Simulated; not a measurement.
# PbO (honeycomb monolayer): the gap up the ladder of methods, part 2 of 2

Aim: the gap of PbO (honeycomb monolayer) at several levels of theory on one structure, with the time that each takes.

Density functionals, hybrids and G0W0, plane waves, PAW. Known limits of the many-body steps: finite bands, screening cutoff and k mesh; no spin-orbit coupling in G0W0; screening cutoff under 40 eV in some runs; crude mesh.

So far. Step 6 (PBE0 on the 6×6×1 mesh): Over mesh and listed points the gap is 3.344 eV, from k = (0.333, 0.333, 0.000) to k = Γ. The least direct gap found is 4.042 eV, at k = Γ. PBE0 against HSE06: 3.344 − 2.647 = +0.697 eV, with the same mesh, files and cutoff, and both edges at the same k points. Step 7 (G0W0@PBE, 6×6×1 mesh, 376 empty bands, screening to 70 …): Over all 7 irreducible mesh points the G0W0 gap is 2.975 eV, from k = (0.167, 0.167, 0.000) to k = Γ.

In doubt: masses and optical values from hybrid runs of this build are listed as unsure (step 8), which bears on the screening that GW takes from such a start.

## 8. G0W0@HSE06, 6×6×1 mesh, 175 empty bands, screening to 42 eV

This step: G0W0 on HSE06, plane waves, PAW.

Input file input.yaml:

```yaml
crystal:
  lattice:
    - [3.616875005, 0.0, 0.0]
    - [-1.8084375025, 3.1323056367, 0.0]
    - [0.0, 0.0, 25.0]
  atoms:
    - { symbol: Pb, position: [0.3333333333, 0.6666666667, 0.4816239087] }
    - { symbol: O, position: [0.6666666667, 0.3333333333, 0.5183760913] }
  periodic: [true, true, false]
kpoints:
  mp_grid: { grid: [6, 6, 1] }
hamiltonian:
  xc: hse06
scf:
  occupations: { method: fixed }
gw:
  n_empty_bands: 175
  ecut_chi: 42.0
  qp_bands: [v2, c2]
  qp_kpoints: band_edges
  screening: { model: contour_deformation }
```

Started as:

```sh
dft run input.yaml --threads 4 --pin off --max-ram 13824MiB --backend cpu --events-out ev --progress --plain --runs-dir out
```

Numbers of over 12 decimals in the logs are rounded to 6 here.

The log of the run:

```text
[...]
Crystal: 2 atoms, lattice volume = 283.229 Å³
Basis set: ecut = 420 eV, 5507 PW (Γ)
Bands: 14, of which v1, the nominal top of the filled ones, is band 10 counted from 1 (9 counted from 0)
Symmetry: 6 space group operations
[...]
k-points: 7 of 36 (time reversal used)
[...]
SCF iter   1: F=—  HF=-12472.900459 eV  |F-HF|=—  |Δ(HF+E_count)|=         —  Δρ=2.06e-3  dr2=1.84e-2  ethr=1.77e-3  ⟨swp⟩=16.3  Hψ=585  notcnv=0
[...]
1    11     -3.0937    -6.2543    -2.1462    -9.2310  0.8365    -2.2514    -2.2632  root
     1    12     -0.9418    -1.0073    -0.7257    -1.8954  0.9321    -0.7791    -0.7794  root
[...]
6     9     -8.4667   -24.1155     4.4580   -19.7124  0.7006    -8.4119    -8.4117  root
     6    10     -6.4980   -20.1017     2.0518   -17.8248  0.7824    -6.7240    -6.7231  root
     6    11     -1.8173    -9.0711    -2.3681   -12.4575  0.8014    -0.7747    -0.7990  root
     6    12     -0.8802    -7.7258    -2.5236   -11.1894  0.8011     0.0839     0.0599  root
[key lines of the parts left out:]
Free energy (F): -12476.029516 eV
Fermi energy:    -6.498044 eV
```

Elapsed: 2.7 min, on 4 threads of Arm Neoverse V1, shared host; peak memory 1.6 GiB.

This step gave:

```yaml
bands_summed: 185
plane_waves_in_the_screening_matrix: 153
g0w0_gap_over_the_corrected_points: 3.555 eV
k_of_the_valence_top: 0.1667, 0.1667, 0
k_of_the_conduction_bottom: 0, 0, 0
starting_gap_on_the_mesh: 2.647 eV
z_at_the_valence_top: 0.7558
z_at_the_conduction_bottom: 0.8444
least_direct_g0w0_gap_over_the_corrected_points: 4.115 eV
```

Over all 7 irreducible mesh points the G0W0 gap is 3.555 eV, from k = (0.167, 0.167, 0.000) to k = Γ. The HSE06 gap of this run on the mesh is 2.647 eV. Other states bound it: the two that bound the G0W0 gap lie 2.734 eV apart in HSE06, so state for state the correction is 3.555 − 2.734 = +0.821 eV, while gap against gap it is 3.555 − 2.647 = +0.908 eV. G0W0@HSE06 against G0W0@PBE with 185 bands (a further run, in the table below): 3.555 − 3.001 = +0.554 eV, with the same mesh, files and cutoffs, and both edges at the same k points.

## 9. The ladder

Each gap is the least one over the points named; times are wall times on shared hosts, not benchmarks. A G0W0 time includes the run's own self-consistent start. Runs with listed points see these and the mesh alone, so an edge that moves elsewhere is missed. Rows marked * are further runs, not shown as steps, whose inputs differ from the G0W0 step on the same start in the columns given; solver thresholds can differ too.

```tsv
level	mesh	files, cutoff	bands summed, screening	points	gap (eV)	valence top	conduction bottom	least direct gap (eV)	time
PBE	6×6×1	soft_2 PAW, 420 eV	-	mesh and path	1.764	(0.200, 0.200, 0.000)	Γ	2.235	2.6 s
PBE+SOC	9×9×1	soft_2 PAW, 420 eV	-	mesh and path	1.723	(0.200, 0.200, 0.000)	Γ	2.173	24 s
r2SCAN	9×9×1	soft_2 PAW, 500 eV	-	mesh and listed points	2.148	(0.200, 0.200, 0.000)	Γ	2.609	6.4 s
HSE06	6×6×1	soft_2 PAW, 420 eV	-	mesh and listed points	2.647	(0.333, 0.333, 0.000)	Γ	3.310	61 s
PBE0	6×6×1	soft_2 PAW, 420 eV	-	mesh and listed points	3.344	(0.333, 0.333, 0.000)	Γ	4.042	58 s
G0W0@PBE*	6×6×1	soft_2 PAW, 420 eV	71, 21 eV	all 7 irreducible mesh points	3.231	(0.333, 0.333, 0.000)	Γ	3.855	12 s
G0W0@PBE*	6×6×1	soft_2 PAW, 420 eV	185, 42 eV	all 7 irreducible mesh points	3.001	(0.167, 0.167, 0.000)	Γ	3.537	39 s
G0W0@PBE	6×6×1	soft_2 PAW, 420 eV	386, 70 eV	all 7 irreducible mesh points	2.975	(0.167, 0.167, 0.000)	Γ	3.473	2.6 min
G0W0@PBE*	6×6×1	soft_2 PAW, 420 eV	701, 105 eV	all 7 irreducible mesh points	3.045	(0.167, 0.167, 0.000)	Γ	3.519	9.7 min
G0W0@PBE*	9×9×1	soft_2 PAW, 420 eV	185, 42 eV	all 12 irreducible mesh points	3.013	(0.111, 0.222, 0.000)	Γ	3.544	2.1 min
G0W0@PBE*	3×3×1	soft_2 PAW, 420 eV	185, 42 eV	all 3 irreducible mesh points	2.806	(0.000, 0.333, 0.000)	Γ	3.296	12 s
G0W0@HSE06	6×6×1	soft_2 PAW, 420 eV	185, 42 eV	all 7 irreducible mesh points	3.555	(0.167, 0.167, 0.000)	Γ	4.115	2.7 min
```

## 10. Outcome

```json
{"PBE, over mesh and path": "1.764 eV", "PBE+SOC, over mesh and path": "1.723 eV", "r2SCAN, over mesh and listed points": "2.148 eV", "HSE06, over mesh and listed points": "2.647 eV", "PBE0, over mesh and listed points": "3.344 eV", "G0W0@PBE (386 bands, 6×6×1), over all 7 irreducible mesh points": "2.975 eV", "G0W0@HSE06, over all 7 irreducible mesh points": "3.555 eV", "known limits": "finite bands, screening cutoff and k mesh; no spin-orbit coupling in G0W0; screening cutoff under 40 eV in some runs; crude mesh"}
```

The rows run from 1.723 eV (PBE+SOC) to 3.555 eV (G0W0@HSE06). They differ in mesh, plane-wave cutoff, bands and screening cutoff of G0W0 and the points over which the gap was sought as well as in level, so only pairs that share these are like for like. PBE0 against HSE06: 3.344 − 2.647 = +0.697 eV, with the same mesh, files and cutoff, and both edges at the same k points. G0W0@HSE06 against G0W0@PBE with 185 bands: 3.555 − 3.001 = +0.554 eV, with the same mesh, files and cutoffs, and both edges at the same k points. G0W0@PBE (386 bands, 6×6×1) moves the gap of its own start on the mesh by 2.975 − 1.766 = +1.209 eV, between the same two levels. Over mesh and path, PBE puts the valence top at k = (0.200, 0.200, 0.000), where no G0W0 correction was computed. The G0W0 gap over the whole zone is therefore not known from this run; at its settings it can only be equal to or under the 2.975 eV found, and no correction is carried over from another point. For the start itself the gap is 1.764 eV over mesh and path and 1.766 eV on the mesh of the G0W0 run. G0W0@HSE06 moves the gap of its own start on the mesh by 3.555 − 2.647 = +0.908 eV, with other states at the edges (they lie 2.734 eV apart at the start). Both edges that HSE06 shows over mesh and listed points lie at k points where levels were corrected. G0W0 has the valence top at another k point than that. Levels at other points were not corrected, so a lower G0W0 gap elsewhere in the zone is not ruled out. What spin-orbit coupling does to the G0W0 levels was not computed, so no sum with the G0W0 gap is formed. For G0W0@PBE: from 71 bands and 21 eV to 701 bands and 105 eV the gap moves by 3.045 − 3.231 = −0.186 eV (rung by rung 3.231, 3.001, 2.975, 3.045 eV); bands and screening cutoff rise together, so their parts are not told apart. The states that bound the gap change along the series, so no limit is drawn and it is not known. The other G0W0 rows are shown at one basis each (185 bands), so their distance from the limit is not known here. With the 9×9×1 mesh in place of the 6×6×1 mesh and all else as in the G0W0@PBE row with 185 bands, the gap differs by 3.013 − 3.001 = +0.012 eV, and that of the start by 1.772 − 1.766 = +0.006 eV; an edge lies at another k point, so this need not be the shift of one pair of states. With the 3×3×1 mesh in place of the 6×6×1 mesh and all else as in the G0W0@PBE row with 185 bands, the gap differs by 2.806 − 3.001 = −0.195 eV, and that of the start by 1.735 − 1.766 = −0.031 eV; an edge lies at another k point, so this need not be the shift of one pair of states. The G0W0 runs are scalar-relativistic. G0W0 is shown with one set of atomic data (soft_2 PAW), so the error from the files is not known here. A screening cutoff under 40 eV is crude: G0W0@PBE with 71 bands at 21 eV. The 3×3×1 mesh is crude for this cell: the images of its supercell lie only 11 Å apart.

[Paths, hosts, dates, memory and timing lines, banners, echoed tables and standing remarks are left out of the program output.]

[Logs are printed without paths, hosts, clocks, repeated set-up lines and the standing remarks that a program may print on its own settings, such as how far it seeks lower states.]

[Runs of the session that timed out or met a known fault of the program may be left out.]

[Cells called generated may have been cut or substituted from an entry of the Crystallography Open Database or the Materials Project.]

[Hosts, paths, dates, database ids (printed as entryN), source tags and the programs' standing remarks are cut or masked in the printed files.]
